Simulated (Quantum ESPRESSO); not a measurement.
# Bands by layer and vacuum level of the (110) face of zinc-blende AlP (18-atom slab), part 3 of 5

Aim: the bands that angle-resolved photoemission would see on the (110) face of zinc-blende AlP (18-atom slab), and the vacuum level.

Quantum ESPRESSO 7.5; DFT, PBEsol, plane waves, ultrasoft GBRV pseudopotentials, scalar-relativistic.

So far, gap on the k-mesh (eV): step 3 (self-consistent run) 1.06.

### 5. Projected DOS and spectra

projwfc.x splits the states by atom and shell, which the spectra need, since each shell has its own cross section.

The input, projwfc.in:

```
&projwfc
  prefix = 'pes'
  outdir = './tmp'
  filpdos = 'pes'
  ngauss = 0
  degauss = 0.00882
  DeltaE = 0.05
  Emin = -28.87
  Emax = 13.13
/
```

The run is started by

```bash
$ OMP_NUM_THREADS=1 mpirun -n 4 projwfc.x -in projwfc.in > projwfc.out
```

The program printed:

```text
[banner, memory and clock lines left out]
Program PROJWFC v.7.5 starts

          URL

     ./tmp/pes.save/

     IMPORTANT: XC functional enforced from input :
     Exchange-correlation= PBESOL
                           (   1   4  10   8   0   0   0)
     Any further DFT definition will be discarded
     Please, verify this is what you really want

     negative rho (up, down):  4.437E-04 0.000E+00

     Gaussian broadening (read from input): ngauss,degauss=   0    0.008820

     Calling projwave ....
     one sub-group per band group will be used

     linear algebra parallelized on   4 procs

  Problem Sizes
  natomwfc =           72
  nx       =           36
  nbnd     =           57
  nkstot   =           20
  npwx     =         4673
  nkb      =          243

     Atomic states used for projection
     (read from pseudopotential files):

     state #   1: atom   1 (P  ), wfc  1 (l=0 m= 1)
     state #   2: atom   1 (P  ), wfc  2 (l=1 m= 1)
     state #   3: atom   1 (P  ), wfc  2 (l=1 m= 2)
     state #   4: atom   1 (P  ), wfc  2 (l=1 m= 3)
     state #   5: atom   2 (Al ), wfc  1 (l=0 m= 1)
     state #   6: atom   2 (Al ), wfc  2 (l=1 m= 1)
     state #   7: atom   2 (Al ), wfc  2 (l=1 m= 2)
     state #   8: atom   2 (Al ), wfc  2 (l=1 m= 3)
     state #   9: atom   3 (Al ), wfc  1 (l=0 m= 1)
     state #  10: atom   3 (Al ), wfc  2 (l=1 m= 1)
     state #  11: atom   3 (Al ), wfc  2 (l=1 m= 2)
     state #  12: atom   3 (Al ), wfc  2 (l=1 m= 3)
     state #  13: atom   4 (P  ), wfc  1 (l=0 m= 1)
     state #  14: atom   4 (P  ), wfc  2 (l=1 m= 1)
     state #  15: atom   4 (P  ), wfc  2 (l=1 m= 2)
     state #  16: atom   4 (P  ), wfc  2 (l=1 m= 3)
     state #  17: atom   5 (Al ), wfc  1 (l=0 m= 1)
     state #  18: atom   5 (Al ), wfc  2 (l=1 m= 1)
     state #  19: atom   5 (Al ), wfc  2 (l=1 m= 2)
     state #  20: atom   5 (Al ), wfc  2 (l=1 m= 3)
     state #  21: atom   6 (P  ), wfc  1 (l=0 m= 1)
     state #  22: atom   6 (P  ), wfc  2 (l=1 m= 1)
     state #  23: atom   6 (P  ), wfc  2 (l=1 m= 2)
     state #  24: atom   6 (P  ), wfc  2 (l=1 m= 3)
     state #  25: atom   7 (Al ), wfc  1 (l=0 m= 1)
     state #  26: atom   7 (Al ), wfc  2 (l=1 m= 1)
     state #  27: atom   7 (Al ), wfc  2 (l=1 m= 2)
     state #  28: atom   7 (Al ), wfc  2 (l=1 m= 3)
     state #  29: atom   8 (P  ), wfc  1 (l=0 m= 1)
     state #  30: atom   8 (P  ), wfc  2 (l=1 m= 1)
     state #  31: atom   8 (P  ), wfc  2 (l=1 m= 2)
     state #  32: atom   8 (P  ), wfc  2 (l=1 m= 3)
[...]
state #  57: atom  15 (Al ), wfc  1 (l=0 m= 1)
     state #  58: atom  15 (Al ), wfc  2 (l=1 m= 1)
     state #  59: atom  15 (Al ), wfc  2 (l=1 m= 2)
     state #  60: atom  15 (Al ), wfc  2 (l=1 m= 3)
     state #  61: atom  16 (P  ), wfc  1 (l=0 m= 1)
     state #  62: atom  16 (P  ), wfc  2 (l=1 m= 1)
     state #  63: atom  16 (P  ), wfc  2 (l=1 m= 2)
     state #  64: atom  16 (P  ), wfc  2 (l=1 m= 3)
     state #  65: atom  17 (Al ), wfc  1 (l=0 m= 1)
     state #  66: atom  17 (Al ), wfc  2 (l=1 m= 1)
     state #  67: atom  17 (Al ), wfc  2 (l=1 m= 2)
     state #  68: atom  17 (Al ), wfc  2 (l=1 m= 3)
     state #  69: atom  18 (P  ), wfc  1 (l=0 m= 1)
     state #  70: atom  18 (P  ), wfc  2 (l=1 m= 1)
     state #  71: atom  18 (P  ), wfc  2 (l=1 m= 2)
     state #  72: atom  18 (P  ), wfc  2 (l=1 m= 3)

 k =   0.0000000000  0.0000000000  0.0000000000
==== e(   1) =   -10.95108 eV ====
     psi = 0.110*[#  37]+0.100*[#  29]+0.100*[#  45]+0.085*[#  33]+0.075*[#  25]
          +0.075*[#  41]+0.066*[#  21]+0.066*[#  53]+0.054*[#  17]+0.054*[#  49]
          +0.040*[#  13]+0.040*[#  61]+0.028*[#   9]+0.028*[#  57]+0.012*[#   5]
          +0.012*[#  65]+0.008*[#   1]+0.008*[#  69]+0.006*[#   6]+0.006*[#  10]
          +0.006*[#  58]+0.006*[#  66]+0.003*[#  18]+0.003*[#  50]+0.001*[#   2]
          +0.001*[#  26]+0.001*[#  42]+0.001*[#  70]
    |psi|^2 = 0.996
==== e(   2) =   -10.72366 eV ====
     psi = 0.106*[#  13]+0.106*[#  61]+0.092*[#  21]+0.092*[#  53]+0.063*[#   9]
          +0.063*[#  57]+0.062*[#  17]+0.062*[#  49]+0.038*[#  29]+0.038*[#  45]
          +0.032*[#   5]+0.032*[#  65]+0.028*[#  34]+0.026*[#   1]+0.026*[#  69]
          +0.023*[#  25]+0.023*[#  41]+0.018*[#  26]+0.018*[#  42]+0.010*[#   6]
          +0.010*[#  66]+0.004*[#  38]+0.003*[#  18]+0.003*[#  50]+0.003*[#   2]
          +0.003*[#  10]+0.003*[#  58]+0.003*[#  70]+0.003*[#  30]+0.003*[#  46]

    |psi|^2 = 0.996
==== e(   3) =   -10.36234 eV ====
     psi = 0.113*[#  13]+0.113*[#  61]+0.109*[#  37]+0.053*[#   9]+0.053*[#  57]
          +0.052*[#  33]+0.042*[#  18]+0.042*[#  50]+0.042*[#   1]+0.042*[#  69]
          +0.039*[#   5]+0.039*[#  65]+0.035*[#  29]+0.035*[#  45]+0.031*[#  26]
          +0.031*[#  42]+0.017*[#  25]+0.017*[#  41]+0.015*[#  21]+0.015*[#  53]
          +0.008*[#  17]+0.008*[#  49]+0.006*[#  22]+0.006*[#  54]+0.005*[#   6]
          +0.005*[#  66]+0.004*[#  30]+0.004*[#  46]+0.004*[#   2]+0.004*[#  70]
          +0.001*[#  10]+0.001*[#  58]+0.001*[#  12]+0.001*[#  60]
    |psi|^2 = 0.996
==== e(   4) =    -9.83918 eV ====
     psi = 0.122*[#  29]+0.122*[#  45]+0.065*[#  13]+0.065*[#  61]+0.058*[#   1]
          +0.058*[#  69]+0.057*[#  34]+0.043*[#  18]+0.043*[#  50]+0.038*[#  25]
          +0.038*[#  41]+0.036*[#   5]+0.036*[#  65]+0.025*[#  21]+0.025*[#  53]
[...]
+0.003*[#   2]+0.003*[#  70]+0.002*[#  12]+0.002*[#  60]
    |psi|^2 = 0.996
==== e(   5) =    -9.27850 eV ====
     psi = 0.138*[#  37]+0.121*[#  21]+0.121*[#  53]+0.087*[#   1]+0.087*[#  69]
[...]
+0.001*[#  12]+0.001*[#  60]
    |psi|^2 = 0.996
==== e(   6) =    -8.87917 eV ====
     psi = 0.111*[#  29]+0.111*[#  45]+0.108*[#   1]+0.108*[#  69]+0.094*[#  21]
[...]
+0.001*[#  70]
    |psi|^2 = 0.997
==== e(   7) =    -8.68953 eV ====
     psi = 0.232*[#  37]+0.148*[#  29]+0.148*[#  45]+0.079*[#  36]+0.051*[#  28]
[...]
+0.001*[#  41]
    |psi|^2 = 0.996
==== e(   8) =    -8.60084 eV ====
     psi = 0.128*[#  13]+0.128*[#  61]+0.115*[#   1]+0.115*[#  69]+0.074*[#  21]
[...]
+0.001*[#   4]+0.001*[#  72]
    |psi|^2 = 0.996
==== e(   9) =    -8.58505 eV ====
     psi = 0.128*[#  13]+0.128*[#  61]+0.104*[#   1]+0.104*[#  69]+0.088*[#  21]
[...]
+0.001*[#  10]+0.001*[#  58]+0.001*[#   2]+0.001*[#  70]
    |psi|^2 = 0.996
==== e(  10) =    -4.79332 eV ====
     psi = 0.123*[#  40]+0.110*[#  32]+0.110*[#  48]+0.079*[#  33]+0.075*[#  24]
[...]
+0.001*[#  70]
    |psi|^2 = 0.994
==== e(  11) =    -4.63981 eV ====
[...]
+0.002*[#  61]
[...]
+0.002*[#  65]
[...]
+0.003*[#  53]+0.001*[#  33]
[...]
+0.011*[#  71]+0.009*[#   7]+0.009*[#  67]
[...]
+0.001*[#   9]+0.001*[#  57]
[...]
+0.020*[#  43]
[...]
+0.016*[#  55]+0.006*[#  19]+0.006*[#  51]
[...]
+0.001*[#  25]+0.001*[#  41]
[...]
+0.002*[#  28]+0.002*[#  44]+0.002*[#  56]
[...]
+0.017*[#  51]
[...]
+0.002*[#  60]
[...]
+0.001*[#  12]+0.001*[#  60]+0.001*[#  20]+0.001*[#  52]
[...]
+0.006*[#  59]
[...]
+0.008*[#  55]+0.001*[#  19]+0.001*[#  51]
[...]
+0.001*[#  66]
[...]
+0.001*[#  60]+0.001*[#  62]+0.001*[#  21]+0.001*[#  53]
[...]
+0.006*[#  43]
[...]
+0.005*[#  59]+0.003*[#   7]+0.003*[#  67]
[...]
+0.002*[#  41]
[...]
+0.002*[#  48]
[...]
+0.002*[#  53]+0.001*[#  62]+0.001*[#  24]+0.001*[#  56]
[...]
+0.001*[#  18]+0.001*[#  50]+0.001*[#   9]+0.001*[#  57]
[...]
+0.001*[#  38]
[...]
+0.001*[#  52]
[...]
+0.002*[#  22]+0.002*[#  54]+0.002*[#   1]+0.002*[#  69]
[...]
+0.001*[#  17]+0.001*[#  49]
[...]
+0.002*[#  10]+0.002*[#  58]
[...]
+0.001*[#  32]+0.001*[#  48]
[...]
+0.002*[#  30]+0.002*[#  46]+0.001*[#  14]+0.001*[#  62]
[...]
+0.001*[#  20]+0.001*[#  52]+0.001*[#  68]
[...]
+0.004*[#  63]
[...]
+0.002*[#  18]+0.002*[#  50]+0.001*[#   9]+0.001*[#  57]
[...]
+0.002*[#  30]+0.002*[#  46]
[...]
+0.001*[#  33]+0.001*[#  50]
[...]
+0.002*[#  64]+0.001*[#  13]+0.001*[#  38]+0.001*[#  61]
[...]
+0.008*[#  55]+0.003*[#   3]+0.003*[#  71]
[...]
k =   0.0000000000  0.1178510939  0.0000000000
[...]
+0.001*[#  48]+0.001*[#   2]+0.001*[#  24]
[...]
+0.001*[#  24]+0.001*[#  56]
[...]
+0.002*[#  28]+0.002*[#  44]+0.001*[#  10]+0.001*[#  58]
[...]
+0.003*[#  70]+0.001*[#  20]+0.001*[#  52]
[...]
+0.002*[#  60]+0.002*[#  70]
[...]
+0.001*[#   8]+0.001*[#   9]+0.001*[#  57]+0.001*[#  68]
[...]
+0.002*[#  72]+0.001*[#  24]+0.001*[#  56]
[...]
+0.003*[#  17]+0.003*[#  49]
[...]
+0.002*[#  52]+0.002*[#  25]+0.002*[#  41]
[...]
+0.001*[#  20]+0.001*[#  52]+0.002*[#  68]
[...]
+0.012*[#  71]+0.008*[#   7]+0.008*[#  67]
[...]
+0.016*[#  55]+0.006*[#  19]+0.006*[#  51]
[...]
+0.001*[#  31]+0.001*[#  47]
[...]
+0.001*[#  29]+0.001*[#  45]+0.001*[#  57]
[...]
+0.001*[#  32]+0.001*[#  48]
[...]
k =   0.0000000000  0.2357021877  0.0000000000
[...]
+0.002*[#  30]+0.002*[#  46]+0.001*[#  32]+0.001*[#  48]
[...]
+0.001*[#  14]+0.001*[#  24]+0.001*[#  56]+0.001*[#  62]
[...]
+0.001*[#  36]+0.001*[#  68]+0.001*[#  22]+0.001*[#  54]
[...]
+0.004*[#  28]+0.004*[#  44]+0.001*[#  13]+0.001*[#  61]
[...]
+0.002*[#   9]+0.002*[#  57]
[...]
+0.027*[#  27]+0.027
[... cut ...]
#  24]+0.034*[#  56]+0.013*[#  22]+0.013*[#  54]
[...]
+0.004*[#  69]+0.004*[#  35]+0.003*[#  31]+0.003*[#  47]
[...]
+0.003*[#  44]
[...]
+0.001*[#  55]
[...]
+0.004*[#   8]+0.004*[#  68]+0.003*[#  32]+0.003*[#  48]
[...]
k =  -0.5000000000  0.1178510939  0.0000000000
[...]
+0.002*[#  63]+0.001*[#  40]
[...]
+0.001*[#  16]+0.001*[#  30]+0.001*[#  46]+0.001*[#  64]
[...]
+0.002*[#   2]+0.002*[#  70]
[...]
+0.002*[#   2]+0.002*[#  70]+0.002*[#  22]+0.002*[#  54]
[...]
+0.002*[#  52]+0.001*[#   3]+0.001*[#  71]
[...]
+0.001*[#  54]
[...]
+0.001*[#  15]+0.001*[#  63]
[...]
+0.001*[#  29]+0.001*[#  45]
[...]
+0.001*[#  19]+0.001*[#  51]
[...]
+0.001*[#  18]+0.001*[#  50]
[...]
+0.001*[#  62]
[...]
+0.002*[#   4]+0.002*[#  72]
[...]
+0.001*[#  34]
[...]
+0.002*[#  10]+0.002*[#  58]+0.002*[#  37]
[...]
+0.001*[#  58]
[...]
+0.003*[#  62]+0.001*[#  13]+0.001*[#  61]
[...]
+0.001*[#  45]
[...]
+0.004*[#  37]+0.002*[#  10]+0.002*[#  58]
    |psi|^2 = 0.993
==== e(  22) =    -2.10036 eV ====
     psi = 0.143*[#  32]+0.143*[#  48]+0.075*[#  34]+0.058*[#  27]+0.058*[#  43]
[...]
+0.002*[#  45]+0.001*[#   6]+0.001*[#  66]
    |psi|^2 = 0.994
==== e(  23) =    -2.05204 eV ====
     psi = 0.212*[#  38]+0.081*[#  24]+0.081*[#  56]+0.080*[#  28]+0.080*[#  44]
[...]
+0.002*[#  70]
    |psi|^2 = 0.994
==== e(  24) =    -1.88380 eV ====
     psi = 0.129*[#  32]+0.129*[#  48]+0.068*[#  16]+0.068*[#  64]+0.061*[#  23]
[...]
|psi|^2 = 0.992
==== e(  25) =    -1.74411 eV ====
     psi = 0.128*[#  39]+0.086*[#  36]+0.074*[#  14]+0.074*[#  62]+0.059*[#  32]
[...]
+0.002*[#  45]+0.001*[#   6]+0.001*[#  66]
    |psi|^2 = 0.994
==== e(  26) =    -1.73189 eV ====
     psi = 0.106*[#  24]+0.106*[#  56]+0.085*[#  22]+0.085*[#  54]+0.047*[#  12]
[...]
+0.003*[#  10]+0.003*[#  58]+0.001*[#  38]
    |psi|^2 = 0.991
==== e(  27) =    -1.71860 eV ====
     psi = 0.189*[#  24]+0.189*[#  56]+0.098*[#  40]+0.067*[#  19]+0.067*[#  51]
[...]
+0.010*[#  58]+0.006*[#  21]+0.006*[#  53]+0.006*[#  26]+0.006*[#  42]
          +0.005*[#  12]+0.005*[#  60]+0.004*[#   1]+0.004*[#   4]+0.004*[#  69]
          +0.004*[#  72]+0.001*[#  22]+0.001*[#  54]
    |psi|^2 = 0.992
==== e(  28) =    -1.44820 eV ====
     psi = 0.196*[#  40]+0.081*[#  22]+0.081*[#  54]+0.053*[#  24]+0.053*[#  56]
          +0.050*[#  35]+0.045*[#  12]+0.045*[#  60]+0.038*[#  15]+0.038*[#  63]
          +0.027*[#  26]+0.027*[#  42]+0.026*[#   4]+0.026*[#  72]+0.022*[#  10]
          +0.022*[#  58]+0.019*[#  28]+0.019*[#  44]+0.019*[#  31]+0.019*[#  47]
          +0.014*[#   2]+0.014*[#  70]+0.012*[#   7]+0.012*[#  67]+0.010*[#  19]
          +0.010*[#  51]+0.004*[#   9]+0.004*[#  57]+0.002*[#   1]+0.002*[#  69]

    |psi|^2 = 0.993
==== e(  29) =    -1.38436 eV ====
     psi = 0.121*[#  32]+0.121*[#  48]+0.081*[#  14]+0.081*[#  62]+0.076*[#  20]
          +0.076*[#  52]+0.067*[#  23]+0.067*[#  55]+0.051*[#  30]+0.051*[#  46]
          +0.041*[#  34]+0.025*[#  27]+0.025*[#  43]+
```

The job ended after 3.1 s (4 MPI ranks of Arm Neoverse V2, shared host; 12 s of CPU time).

Numbers from this step:

| Quantity | Value |
| --- | --- |
| zero of energy | valence-band maximum |
| gap from the DOS mesh | 1.06 eV |
| share of occupied states in no projected shell | 0.0083 of the occupied states in the window |

The DOS has structure finer than the step of the table below, so its rows give means over 0.5 eV, whole bins alone (the curve runs from -11.8 to 4.71 eV). Peaks (eV: height): total -4.99: 16.1, -1.99: 16.1, -1.59: 16.4, 3.31: 14.3; P 3p -4.99: 8.78, -1.99: 10.5, -1.19: 11.3, -0.29: 10.5; Al 3p -9.29: 3.89, -1.99: 4.60, -1.59: 4.33, 3.21: 4.55; P 3s -9.29: 9.11, 3.31: 1.45; Al 3s -9.79: 1.27, -4.99: 5.30, 3.31: 3.25.

The DOS by E, zero at the valence-band maximum; means over each step; values in states/eV/cell:

```tsv
E (eV)	total	P 3p	Al 3p	P 3s	Al 3s
-11.5	0.595	0.00880	0.0565	0.311	0.217
-11.0	2.77	0.0761	0.496	1.42	0.773
-10.5	4.80	0.159	1.13	2.53	0.955
-10.0	8.11	0.226	2.06	4.68	1.11
-9.5	12.4	0.232	3.31	7.81	1.02
-9.0	6.98	0.104	1.97	4.60	0.286
-8.5	0.319	0.00500	0.0905	0.213	0.00870
-8.0	0	0	0	0	0
-7.5	0	0	0	0	0
-7.0	0	0	0	0	0
-6.5	0	0	0	0	0
-6.0	0.0240	0.0122	0.00532	1.5e-4	0.00615
-5.5	2.43	1.28	0.442	0.0599	0.629
-5.0	13.3	7.21	1.37	0.461	4.17
-4.5	7.95	4.27	0.891	0.516	2.21
-4.0	4.21	2.29	0.530	0.413	0.940
-3.5	5.32	3.05	1.21	0.374	0.642
-3.0	9.08	5.49	2.47	0.350	0.692
-2.5	10.8	6.62	2.99	0.367	0.687
-2.0	12.8	8.33	3.64	0.236	0.463
-1.5	14.9	10.3	3.81	0.225	0.414
-1.0	13.5	9.97	2.98	0.152	0.206
-0.5	10.5	8.49	1.46	0.287	0.107
0.0	3.27	2.84	0.272	0.0708	0.0191
0.5	0.00117	9.4e-4	1.8e-4	2.4e-5	0
1.0	0.159	0.0141	0.110	0.0203	0.00139
1.5	1.32	0.171	0.837	0.155	0.0390
2.0	2.99	0.443	1.71	0.308	0.212
2.5	5.87	0.956	2.96	0.458	0.757
3.0	9.34	1.57	3.48	0.930	1.87
3.5	13.0	2.54	4.12	1.25	2.88
4.0	11.1	2.23	3.48	0.937	2.30
```

This run's widths, added to any smearing of the DOS itself: Gaussian 0.2 eV, Lorentzian 0.2 eV plus 0.03 an eV of depth. Intensity against binding energy, zero at the valence-band maximum; values in % of the maximum within 13 eV:

```tsv
binding energy (eV)	21.2 eV	60 eV	900 eV	1486.7 eV	8047.8 eV
-1.0	2.51	2.67	1.39	0.972	0.444
-0.5	5.14	5.43	2.63	1.78	0.704
0.0	31.3	32.7	14.4	9.27	2.85
0.5	83.4	91.9	39.0	25.2	8.09
1.0	93.8	93.7	44.3	28.2	7.81
1.5	96.0	93.8	48.3	31.5	10.2
2.0	80.2	75.5	43.1	29.0	10.7
2.5	66.0	65.7	39.1	27.7	12.8
3.0	53.8	54.4	33.9	24.6	12.5
3.5	35.9	38.4	26.0	20.2	12.4
4.0	32.4	36.5	26.7	21.9	15.2
4.5	49.5	53.8	40.7	33.5	23.2
5.0	64.3	61.0	52.6	43.3	29.5
5.5	20.5	19.8	16.8	13.7	9.29
6.0	5.29	5.91	5.05	4.28	3.17
6.5	2.70	3.72	3.39	3.01	2.48
7.0	1.92	3.48	3.38	3.14	2.80
7.5	1.71	4.29	4.38	4.20	3.94
8.0	2.03	7.22	7.43	7.25	7.00
8.5	4.17	21.0	20.2	19.8	19.3
9.0	12.7	68.8	69.1	68.3	67.2
9.5	18.4	78.5	99.4	99.5	99.5
10.0	14.8	53.7	73.8	74.0	74.0
10.5	10.2	34.1	47.0	47.1	46.8
11.0	6.09	20.0	28.5	28.5	28.3
11.5	-	8.42	12.3	12.3	12.2
```

Maxima picked by a test of local sharpness, so broad peaks and shoulders can be missing; peaks within 0.45 eV of a curve's cut are left out. Valence peaks, by row:

```tsv
photon energy (eV)	binding energy (eV)	height (% of the maximum within 13 eV)	main shell	its share (%)
21.2	9.516	18.38	P 3s	62.92
21.2	4.866	67.85	P 3p	78.37
21.2	1.266	100	P 3p	96.43
21.2	0.416	84.89	P 3p	97.74
60	9.366	81.16	P 3s	80.05
60	4.816	67.56	P 3p	56.35
60	1.216	100	P 3p	81.51
60	0.416	95.41	P 3p	86.54
900	9.466	100	P 3s	90.6
900	4.866	55.61	Al 3s	43.71
900	2.016	43.27	P 3p	73.09
900	1.366	48.94	P 3p	79.43
900	0.416	39.57	P 3p	81.38
1487	9.466	100	P 3s	92.2
1487	4.866	45.82	Al 3s	51.95
1487	2.566	27.83	P 3p	53.54
1487	2.016	29.1	P 3p	65.41
1487	1.416	31.76	P 3p	72.65
1487	0.416	25.62	P 3p	74.08
8048	9.466	100	P 3s	94.52
8048	4.866	31.35	Al 3s	67.79
8048	2.666	13.51	P 3s	48.02
8048	1.516	10.2	P 3s	38.57
8048	0.416	8.436	P 3s	57.7
```

Shapes are the site's partial DOS without matrix elements, which overweights lines from ligand s bands. Table of intensity by emission energy less the core level's binding energy, zero at the valence-band maximum; read off at these points; 7 of 10 lines; values in % of the unpolarised maximum:

```tsv
emission energy less the core level's binding energy (eV)	P K-beta	P K-beta, E along x	P K-beta, E along y	P K-beta, E along z	P L2,3	Al K-beta	Al K-beta, E along x
-11.50	0.916	0.910	0.894	0.944	8.50	8.62	8.89
-11.00	1.44	1.42	1.39	1.50	22.6	18.6	19.3
-10.50	2.07	2.06	2.01	2.16	39.7	33.4	34.9
-10.00	2.59	2.54	2.54	2.68	67.7	52.0	54.5
-9.50	2.66	2.52	2.62	2.84	98.8	65.5	67.8
-9.00	2.21	2.08	2.08	2.46	65.3	47.8	53.6
-8.50	1.83	1.82	1.76	1.92	14.2	19.1	23.2
-8.00	1.92	1.97	1.92	1.86	4.18	8.32	9.53
-7.50	2.36	2.47	2.40	2.22	2.19	5.29	5.84
-7.00	3.22	3.39	3.31	2.95	1.40	4.40	4.75
-6.50	4.95	5.28	5.15	4.41	1.03	4.70	5.05
-6.00	9.46	10.3	10.0	8.05	0.920	7.13	7.90
-5.50	24.7	26.6	26.8	20.7	1.87	17.4	19.4
-5.00	49.9	53.0	53.0	43.7	6.90	31.4	31.4
-4.89	52.0	55.8	54.3	45.8	8.02	32.3	31.8
-4.50	45.5	50.5	44.4	41.4	7.89	28.8	27.7
-4.00	36.2	39.2	34.7	34.6	6.75	26.4	25.4
-3.50	42.1	44.4	41.0	40.8	6.02	42.2	42.7
-3.00	57.9	60.0	57.8	55.9	5.61	67.4	67.8
-2.50	71.5	75.7	68.3	70.5	5.83	84.3	83.8
-2.00	85.9	88.1	82.0	87.5	4.09	98.1	96.6
-1.50	98.1	99.1	95.3	99.7	3.75	99.7	99.3
-1.39	99.6	99.5	97.7	102	3.53	98.1	97.9
-1.29	100.0	98.6	98.7	103	3.26	95.3	95.3
-1.19	99.3	96.7	98.7	102	2.98	91.1	91.4
-1.00	95.9	91.5	96.9	99.2	2.59	80.4	82.4
-0.50	79.6	64.0	84.4	90.5	4.66	46.9	57.3
0.00	41.0	29.4	44.2	49.4	1.11	18.3	23.2
0.50	13.2	10.6	13.9	15.0	0.156	6.62	7.65
1.00	6.53	5.59	6.77	7.23	0.118	3.77	4.17
```

(Continued in part 4 of 5.)

[Logs are printed without paths, hosts, clocks, repeated set-up lines and the standing remarks that a program may print on its own settings, such as how far it seeks lower states.]

[Hosts, paths, dates, database ids (printed as entryN), source tags and the programs' standing remarks are cut or masked in the printed files.]

[Maps of the electrostatic potential energy from the unnamed code leave out the sawtooth potential of an applied field or a dipole correction, so their vacuum need not be flat; work functions include it.]
